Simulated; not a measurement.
# What other settings do to the phonons of F-terminated Sn(111) slab, 1 bilayer

Which inputs matter for the phonons of F-terminated Sn(111) slab, 1 bilayer, and which break the run?

Calculated with an electronic-structure code; DFT PBE, scalar-relativistic, plane waves, PAW; PAW set soft_1.

### 1. The structure

The cell holds 4 atoms: 2 F and 2 Sn. Its edges and angles: a = 5.021 Å, b = 5.021 Å, c = 33.474 Å, α = 90.0°, β = 90.0°, γ = 120.0°. Vacuum lies along c.

### 2. Linear response at the zone centre

The cell comes from relaxations at this level that are not shown. The zone centre comes first: it holds the modes that light can see, as far as symmetry allows. No field response is asked, since the mesh shows no gap.

input.yaml reads:

```yaml
crystal:
  lattice:
    - [5.021085434, 0.0, 0.0]
    - [-2.510542717, 4.3483875404, 0.0]
    - [0.0, 0.0, 33.473511648]
  atoms:
    - { symbol: F, position: [0.0, 0.0, 0.1998635553] }
    - { symbol: F, position: [0.3333333333, 0.6666666667, 0.3329980753] }
    - { symbol: Sn, position: [0.0, 0.0, 0.2585052223] }
    - { symbol: Sn, position: [0.3333333333, 0.6666666667, 0.2743564083] }
  periodic: [true, true, false]
kpoints:
  mp_grid: { grid: [12, 12, 1] }
hamiltonian:
  xc: pbe
  pseudopotentials: { kind: paw, paw: { folder: soft_1 } }
scf:
  occupations: { method: methfessel_paxton, width: 0.2 }
output:
  eigenvalues: true
phonons:
  method: dfpt
```

The run is started by

```console
> dft run input.yaml --threads 4 --pin off --max-ram 16384MiB --backend cpu --events-out ev --progress --plain --runs-dir out
```

Numbers of over 12 decimals in the logs are rounded to 6 here.

The log of the run:

```text
Warning: crystal.symmetry: narrowed to the stabiliser of the run's FFT grids — unitary ops 12 → 6. A phonons.method: dfpt run fills in the rows of the dynamical matrix that it does not solve by its symmetry operations, which is exact only for operations that map its FFT grids onto themselves: filled in by any other, the frequencies could depend on the order in which like atoms are typed, or, by more than the grids' own error, on where the crystal sits among the grids' points. Excluded: 6 operations. The run can therefore solve more perturbations, solve them on more k-points, or both, and cost more. [rest of the remark cut]
Engine: dft, aarch64-unknown-linux-gnu
Pseudopotentials: kind: paw
Pseudopotential: F, paw, valence charge 7, recommended cutoff 420 eV (normal), soft_1/F.paw
Pseudopotential: Sn, paw, valence charge 14, recommended cutoff 420 eV (normal), soft_1/Sn.paw
Functional definition: PBE
  parameter kappa = 0.804
  parameter beta = 0.066725
  exchange = pbe_x(kappa = kappa, mu = beta*pi^2/3)
  correlation = pbe_c(beta = beta)
Crystal: 4 atoms, lattice volume = 730.848 Å³
Basis set: ecut = 420 eV, 14397 PW (Γ), exchange–correlation on 72×72×450 points (8 copies of the dense FFT grid, shifted against one another)
Bands: 26, of which v1, the nominal top of the filled ones, is band 21 counted from 1 (20 counted from 0)
Symmetry: 12 space group operations
k-points: 43 of 144 (irreducible under 2 space group operations, time reversal used)
Non-local potential: F, projectors of the file, l = 0: 2, l = 1: 2, l = 2: 1
Non-local potential: Sn, projectors of the file, l = 0: 2, l = 1: 2, l = 2: 2, l = 3: 1
PAW form: soft (Blöchl's): semilocal exchange-correlation on the pseudo side does not see the compensation charge
PAW one-centre angular grid: F, 110 points (default); XC on 64 Gauss nodes
PAW one-centre angular grid: Sn, 590 points (default); XC on 64 Gauss nodes
Initial density: superposition of atomic densities (neutral atoms: chi_scale 0, normalization atom)
Initial wavefunctions: pseudopotential atomic-orbital guess
Functional: x = pbe(κ = 0.804, μ = 0.219515), c = pbe(β = 0.066725)
SCF iter   1: F=—  HF=-13667.567693 eV  |F-HF|=—  |Δ(HF+E_count)|=         —  Δρ=3.12e-2  dr2=8.01e0  ethr=3.10e-3  ⟨swp⟩=9.6  Hψ=6501  notcnv=0
preconditioner: auto → LDOS  [insulator: Δε(μ)=0.520 eV  Ē_g=9.795 eV  σ=0.200 eV  W_gap=0.62  n_scr=72 (ndim 8)  ℏωp=5.8 eV  f_vac=0.814  D(μ)=0.27/eV (n_scr^D=2)  ε∞_Penn≈1.4  β→1.0]
SCF iter   2: F=—  HF=-13678.182891 eV  |F-HF|=—  |Δ(HF+E_count)|=    1.06e1  S|Δr|=    0.00e0  Δρ=1.20e-1  dr2=1.16e2  ethr=3.10e-3  ⟨swp⟩=7.2  Hψ=4221  notcnv=0  defer=39  recentre
SCF iter   3: F=—  HF=-13665.820673 eV  |F-HF|=—  |Δ(HF+E_count)|=    1.24e1  S|Δr|=    0.00e0  Δρ=1.47e-2  dr2=2.30e0  ethr=3.10e-3  ⟨swp⟩=6.1  Hψ=3808  notcnv=0  defer=1
SCF iter   4: F=—  HF=-13665.186997 eV  |F-HF|=—  |Δ(HF+E_count)|=   6.34e-1  S|Δr|=    0.00e0  Δρ=3.28e-3  dr2=8.43e-2  ethr=3.10e-3  ⟨swp⟩=3.5  Hψ=2357  notcnv=0  defer=38
SCF iter   5: F=—  HF=-13665.157873 eV  |F-HF|=—  |Δ(HF+E_count)|=   2.91e-2  S|Δr|=    0.00e0  Δρ=5.95e-4  dr2=4.53e-3  ethr=2.01e-4  ⟨swp⟩=3.8  Hψ=2950  notcnv=0  defer=36
SCF iter   6: F=—  HF=-13665.156127 eV  |F-HF|=—  |Δ(HF+E_count)|=   1.75e-3  S|Δr|=    0.00e0  Δρ=1.55e-4  dr2=7.69e-5  ethr=1.08e-5  ⟨swp⟩=4.0  Hψ=2549  notcnv=0  defer=36
SCF iter   7: F=—  HF=-13665.156148 eV  |F-HF|=—  |Δ(HF+E_count)|=   2.10e-5  S|Δr|=    0.00e0  Δρ=3.58e-5  dr2=8.11e-6  ethr=1.83e-7  ⟨swp⟩=3.3  Hψ=2578  notcnv=0  defer=36
SCF iter   8: F=—  HF=-13665.156149 eV  |F-HF|=—  |Δ(HF+E_count)|=   4.43e-7  S|Δr|=    0.00e0  Δρ=1.67e-5  dr2=1.99e-6  ethr=1.93e-8  ⟨swp⟩=2.6  Hψ=2140  notcnv=0  defer=36
SCF iter   9: F=—  HF=-13665.156073 eV  |F-HF|=—  |Δ(HF+E_count)|=   7.54e-5  S|Δr|=    0.00e0  Δρ=3.35e-6  dr2=2.59e-7  ethr=4.73e-9  ⟨swp⟩=2.8  Hψ=2065  notcnv=0  defer=36
SCF iter  10: F=—  HF=-13665.156073 eV  |F-HF|=—  |Δ(HF+E_count)|=   7.05e-8  S|Δr|=    0.00e0  Δρ=4.17e-7  dr2=3.75e-9  ethr=6.16e-10  ⟨swp⟩=3.7  Hψ=2235  notcnv=0  defer=36
SCF iter  11: F=—  HF=-13665.156073 eV  |F-HF|=—  |Δ(HF+E_count)|=   1.87e-8  S|Δr|=    0.00e0  Δρ=1.16e-7  dr2=6.14e-11  ethr=8.93e-12  ⟨swp⟩=3.3  Hψ=2328  notcnv=0  defer=36
SCF iter  12: F=-13665.156073 eV  HF=-13665.156073 eV  |F-HF|=6.73e-11  |Δ(HF+E_count)|=   1.66e-9  S|Δr|=    0.00e0  Δρ=3.41e-8  dr2=4.93e-12  ethr=1.00e-12  ⟨swp⟩=26.9  Hψ=10947  notcnv=0
SCF 1 converged in 12 iterations: F = -13665.156073 eV  dr2 = 4.93e-12
  greatest PAW one-centre occupation: 0.992 electrons in one spin orbital (limit 2), on the Sn atom at site 3 (counted from 0), in its partial waves of l = 2
DFPT response loops at Γ: preconditioner auto → none (partly filled bands, converged f_vac=0.832); β = 0.50; Broyden in place of MSR1
SCF converged after 12 iterations
Stability not checked: this state was not tested for a lower state beside it, because cold or Methfessel-Paxton smearing, or corrected tetrahedra, fill the levels in a way that the test cannot read (fill_not_monotonic; see scf.lower_state_search)
Free energy (F): -13665.156073 eV
Harris-Foulkes:  -13665.156073 eV  (|F-HF|=6.73e-11)
Internal energy: -13665.156834 eV  (E = F + TS)
E sigma→0 (E₀):  -13665.156264 eV
Entropy (-TS):   0.000761 eV (0.190 meV/atom)
Fermi energy:    -6.875768 eV
Step filling:    the computed levels leave a gap of 0.0000 eV = 0.0 smearing widths at the electron count; against every level under it full and every level over it empty, smearing changes F+E_penalty+E_count by -0.128 meV and its σ→0 estimate by -0.318 meV
--- Per-component energies (eV) ---
  E_band       = -871.939595
  E_kinetic    = 726.920242
  E_local      = -54369.572843  (includes V_loc(G=0)·N_el)
  E_nonlocal   = 463.754686
  E_hartree    = 26727.037700
  E_xc         = -402.812823
  E_vxc        = -353.930542  (∫ρ·V_xc dr)
  E_paw        = -9149.011853  (= ΣΔE_a)
  E_vpaw       = -793.188624  (= ΣTr[D̂ρ^β])
  E_aug_tail   = 0.001979  (compensation charges beyond the density's cutoff)
  E_ewald      = 22338.526078
  E_smearing   = 0.000761  (= −TS)
  E_closure    = 0.000000  (closes the sum)
  Σ components = -13665.156073   (vs F -13665.156073, Δ=0.00e0)
--- Band table (eV; the first three rows and the last of 43) ---
  k-point 0: bands = [... 17 lower, -10.1943, -10.1943, -7.7529, -6.9063, -6.9063, -5.0200, -3.5531, -3.5531, ... 1 higher]
  k-point 1: bands = [... 17 lower, -10.1933, -10.1852, -8.2015, -6.9881, -6.4522, -4.9596, -3.5714, -3.3657, ... 1 higher]
  k-point 2: bands = [... 17 lower, -10.1914, -10.1621, -8.8062, -7.1810, -5.8965, -4.7975, -3.4412, -2.8605, ... 1 higher]
  k-point 42: bands = [... 17 lower, -10.2070, -10.0237, -9.7608, -8.2224, -4.0913, -3.6933, -2.8331, -2.3280, ... 1 higher]
--- Phonons (Γ-DFPT): 8 representative perturbations + reference, on 43 of 144 k-points (Σ response iterations 37) ---
  ASR residual: 1.535e-4 → 0.000e0 eV/Å²; symmetrization residual: 5.115e-6 eV/Å²
  The last average, over the group as it would stand without the narrowing to the FFT grids, took up to 1.088e-5 eV/Å² of the zone centre's force constants
  ASR residual per site (eV/Å²): 9.99e-5 1.53e-4 3.24e-5 6.71e-5
  Γ frequencies (cm⁻¹): 0.00 0.00 0.00 53.23 53.23 83.63 83.63 94.16 169.83 169.83 565.65 578.86
  non-analytic LO–TO correction: not included (Born effective charges unavailable; polar crystals: no LO–TO splitting at Γ)
```

Wall time 3.6 min (4 threads of Arm Neoverse V1, shared host); peak memory 3 GiB.

Reading the cycles: dr2 is the Hartree energy of the density residual (eV), the measure of convergence; HF is the Harris–Foulkes estimate of the energy, which meets the free energy F at convergence.

Numbers from this step:

| Quantity | Value |
| --- | --- |
| gap on the k-mesh | 0 eV |
| sum-rule residual before enforcement | 1.53e-4 eV/Å² |
| point group | -3m |
| area per atom | 5.458 Å² |
| highest optical mode at the zone centre (no LO-TO term) | 578.9 cm⁻¹ |
| lowest optical zone-centre mode | 53.23 cm⁻¹ |

Patterns of degenerate modes are one choice out of their space. Modes at Γ, with each element's share of the kinetic energy:

| mode | frequency (cm⁻¹) | symmetry | F % | Sn % |
| --- | --- | --- | --- | --- |
| 1 | 0.0 | acoustic | 14 | 86 |
| 2 | 0.0 | acoustic | 14 | 86 |
| 3 | 0.0 | acoustic | 14 | 86 |
| 4 | 53.2 | Eu | 86 | 14 |
| 5 | 53.2 | Eu | 86 | 14 |
| 6 | 83.6 | Eg | 93 | 7 |
| 7 | 83.6 | Eg | 93 | 7 |
| 8 | 94.2 | A1g | 13 | 87 |
| 9 | 169.8 | Eg | 7 | 93 |
| 10 | 169.8 | Eg | 7 | 93 |
| 11 | 565.6 | A1g | 87 | 13 |
| 12 | 578.9 | A2u | 86 | 14 |

Displacements in mode 5 (53.2 cm⁻¹), the largest set to 1:
```
F1  -0.07  1.00  0.00
F2  -0.07  1.00  0.00
Sn3  0.01 -0.16  0.00
Sn4  0.01 -0.16  0.00
```

Displacements in mode 6 (83.6 cm⁻¹), the largest set to 1:
```
F1  -0.01 -1.00  0.00
F2   0.01  1.00  0.00
Sn3  0.00 -0.11  0.00
Sn4  0.00  0.11  0.00
```

Before it was imposed, the acoustic sum rule was missed by 1.5e-4 eV/Å². Small misses are needed for a sound result but don't prove that mesh and cutoff are converged. The lowest optical mode is real, 53.2 cm⁻¹.

### 3. Response at finite wavevector

Stability and thermal properties need the whole zone. Linear response on a 3×3×1 q mesh gives force constants as far as a supercell of that size would.

input.yaml: that of step 2 with these lines changed.

```diff
@@ -22 +22,11 @@
   method: dfpt
+  qmesh: [3, 3, 1]
+  temperatures: { t_max: 1000, t_step: 50 }
+  qpath:
+    path:
+      - [0.0, 0.0, 0.0]
+      - [0.5, 0.0, 0.0]
+      - [0.33333333, 0.33333333, 0.0]
+      - [0.0, 0.0, 0.0]
+    npoints: 10
+  dielectric: false
```

The log of the run:

```text
[...]
Crystal: 4 atoms, lattice volume = 730.848 Å³
Basis set: ecut = 420 eV, 14397 PW (Γ), exchange–correlation on 72×72×450 points (8 copies of the dense FFT grid, shifted against one another)
Bands: 26, of which v1, the nominal top of the filled ones, is band 21 counted from 1 (20 counted from 0)
Symmetry: 12 space group operations
k-points: 19 of 144 (irreducible under 6 space group operations, time reversal used)
[...]
SCF iter   1: F=—  HF=-13667.568075 eV  |F-HF|=—  |Δ(HF+E_count)|=         —  Δρ=3.12e-2  dr2=8.00e0  ethr=3.10e-3  ⟨swp⟩=9.6  Hψ=2872  notcnv=0
[...]
SCF iter  12: F=-13665.156073 eV  HF=-13665.156073 eV  |F-HF|=5.09e-11  |Δ(HF+E_count)|=   1.89e-9  S|Δr|=    0.00e0  Δρ=3.15e-8  dr2=4.59e-12  ethr=1.00e-12  ⟨swp⟩=24.1  Hψ=5084  notcnv=0
SCF 1 converged in 12 iterations: F = -13665.156073 eV  dr2 = 4.59e-12
[...]
NSCF: frozen V_eff on 19 k-points
WARN: eigensolver did not converge in 5 slots of this pass, the one above among them; of largest residual over every band (k=18): 1 band(s) unlocked (lowest unlocked band 25, counted from 0; max residual 3.18e-4 eV among the unlocked bands, 3.18e-4 eV over every band); of lowest unlocked band (k=2): band 25
[...]
DFPT response loops at q = (0, 0, 0) (fractional): preconditioner auto → none (partly filled bands, converged f_vac=0.832); β = 0.50; Broyden in place of MSR1
[...]
SCF converged after 12 iterations
[...]
Free energy (F): -13665.156073 eV
[...]
Internal energy: -13665.156834 eV  (E = F + TS)
E sigma→0 (E₀):  -13665.156264 eV
Entropy (-TS):   0.000761 eV (0.190 meV/atom)
Fermi energy:    -6.875770 eV
[...]
--- Band table (eV; the first three rows and the last of 19) ---
  k-point 0: bands = [... 17 lower, -10.1943, -10.1943, -7.7529, -6.9063, -6.9063, -5.0200, -3.5531, -3.5531, ... 1 higher]
  k-point 1: bands = [... 17 lower, -10.1934, -10.1852, -8.2016, -6.9881, -6.4522, -4.9596, -3.5714, -3.3657, ... 1 higher]
  k-point 2: bands = [... 17 lower, -10.1914, -10.1621, -8.8062, -7.1810, -5.8965, -4.7975, -3.4412, -2.8605, ... 1 higher]
  k-point 18: bands = [... 17 lower, -10.2147, -9.9178, -9.9178, -8.4333, -3.1411, -3.1411, -2.8113, -2.8113, ... 1 higher]
--- Phonons (Γ-DFPT): 8 representative perturbations + reference (Σ response iterations 38) ---
  ASR residual: 8.671e-5 → 0.000e0 eV/Å²; symmetrization residual: 4.871e-6 eV/Å²
[...]
ASR residual per site (eV/Å²): 6.55e-5 3.87e-5 5.21e-5 8.67e-5
[...]
--- Phonons (arbitrary-q DFPT): 3 irreducible q on the 3×3×1 mesh ---
  q = [0.0000, 0.0000, 0.0000] (star 1, of the zone-centre solve; hermiticity 4.74e-7, symmetrization 3.76e-12, taken by the last average 5.27e-7): -0.00 -0.00 -0.00 53.23 53.23 83.63 83.63 94.16 169.83 169.83 565.65 578.86
  q = [0.0000, 0.3333, 0.0000] (star 6, 12 solved perturbations on 78 of 144 k-point pairs; hermiticity 7.85e-7, symmetrization 1.21e-10, taken by the last average 6.23e-7): 11.42 23.26 37.32 52.81 86.73 89.09 92.49 111.73 165.03 174.98 551.49 557.04
  q = [0.3333, 0.3333, 0.0000] (star 2, 8 solved perturbations in 436 linear systems a pass and spin channel, the states on 78 of 144 k-point pairs; hermiticity 5.73e-7, symmetrization 1.12e-7, taken by the last average 6.74e-7): 20.81 20.81 35.07 59.92 91.78 91.78 93.66 130.47 130.47 178.03 550.52 550.52
  sum rule: each row above includes the acoustic sum rule's correction from the zone centre's row sums; it moved no ω² by more than (0.97 cm⁻¹)²
  mesh force constants: q→R imaginary residual 0.00e0; ASR residual 8.671e-5 → 0.000e0 eV/Å²; symmetrization residual 1.832e-15 eV/Å²
  interpolated dispersion: 31 rows × 12 modes
  density of states and harmonic sums: on the 15×15×1 q-mesh, interpolated from the force constants of a 3×3×1 supercell (no non-analytic term)
  largest difference from the sums on the solved wave vectors: F 1.23e-1 eV, S 1.50e-4 and C_V 2.76e-5 eV/K
  zero-point energy: 0.120607 eV/cell   skipped modes (ω ≤ 0): 3   left out of the sums: 1.11e-3 of the cell's modes: C_V's classical limit lies that fraction below 3 k_B per atom; for a crystal, a wire or a layer, F and S can be off by more, and a phonons.interpolated_qmesh denser along its periods is the remedy for the sampling
```

It took 17 min on 4 threads; peak memory 3.9 GiB.

This step gave:

```yaml
sum_rule_residual_before_enforcement: 8.67e-5 eV/Å²
lowest_frequency_on_the_path: 0 cm⁻¹
highest_frequency_on_the_path_or_at_a_solved_wavevector: 578.9 cm⁻¹
mean_frequency: 162.2 cm⁻¹
lowest_mode_on_the_q_mesh_acoustic_modes_at_gamma_apart: 11.42 cm⁻¹
zero_point_energy_per_atom: 30.15 meV
heat_capacity_at_300_k: 22.75 J/(mol atoms K)
vibrational_entropy_at_300_k: 47.04 J/(mol atoms K)
edges_of_the_widest_gap_between_branches_on_path_and_mesh: 178, 548.5 cm⁻¹
```

Frequencies (cm⁻¹) solved at each irreducible wavevector; negative means imaginary. Frequencies by wavevector, by row:

| q in reciprocal lattice units | star | mode 1 | mode 2 | mode 3 | mode 4 | mode 10 | mode 11 | mode 12 |
| --- | --- | --- | --- | --- | --- | --- | --- | --- |
| 0 0 0 | 1 | 0 | 0 | 0 | 53.2 | 169.8 | 565.6 | 578.9 |
| 0 0.3333 0 | 6 | 11.4 | 23.3 | 37.3 | 52.8 | 175 | 551.5 | 557 |
| 0.3333 0.3333 0 | 2 | 20.8 | 20.8 | 35.1 | 59.9 | 178 | 550.5 | 550.5 |

Symmetry leaves 3 wavevectors to solve. The lowest mode among them, the acoustic zeros apart, lies at q = (0, 0.333, 0) and is real, 11.4 cm⁻¹.

### 4. Test: Raman by displacements

The change under test: Raman by displacements. Against the base run the input also has a cap on SCF iterations.

This step: DFT PBE, scalar-relativistic, plane waves, PAW.

input.yaml, the sections that differ from step 3:

```yaml
scf:
  occupations: { method: methfessel_paxton, width: 0.2 }
  max_iter: 90
phonons:
  method: fd
  supercell: [1, 1, 1]
  raman: true
# crystal, kpoints, hamiltonian, output: as in step 3
```

The log of the run:

```text
Error: invalid value for `phonons.raman`: set with method: fd — Raman tensors are formed of the response to a field inside a basis, which finite displacements do not solve; remove raman or use method: dfpt
```

Elapsed: 0.02 s, on 4 threads; peak memory 0.033 GiB.

The input was rejected at the start.

The program's message: “Error: invalid value for `phonons.raman`: set with method: fd — Raman tensors are formed of the response to a field inside a basis, which finite displacements do not solve; remove raman or use method: …”

The fault put into the input: Raman tensors asked of finite displacements.

(Continued in part 2 of 2.)

[Logs are printed without paths, hosts, clocks, repeated set-up lines and the standing remarks that a program may print on its own settings, such as how far it seeks lower states.]

[Hosts, paths, dates, database ids (printed as entryN), source tags and the programs' standing remarks are cut or masked in the printed files.]
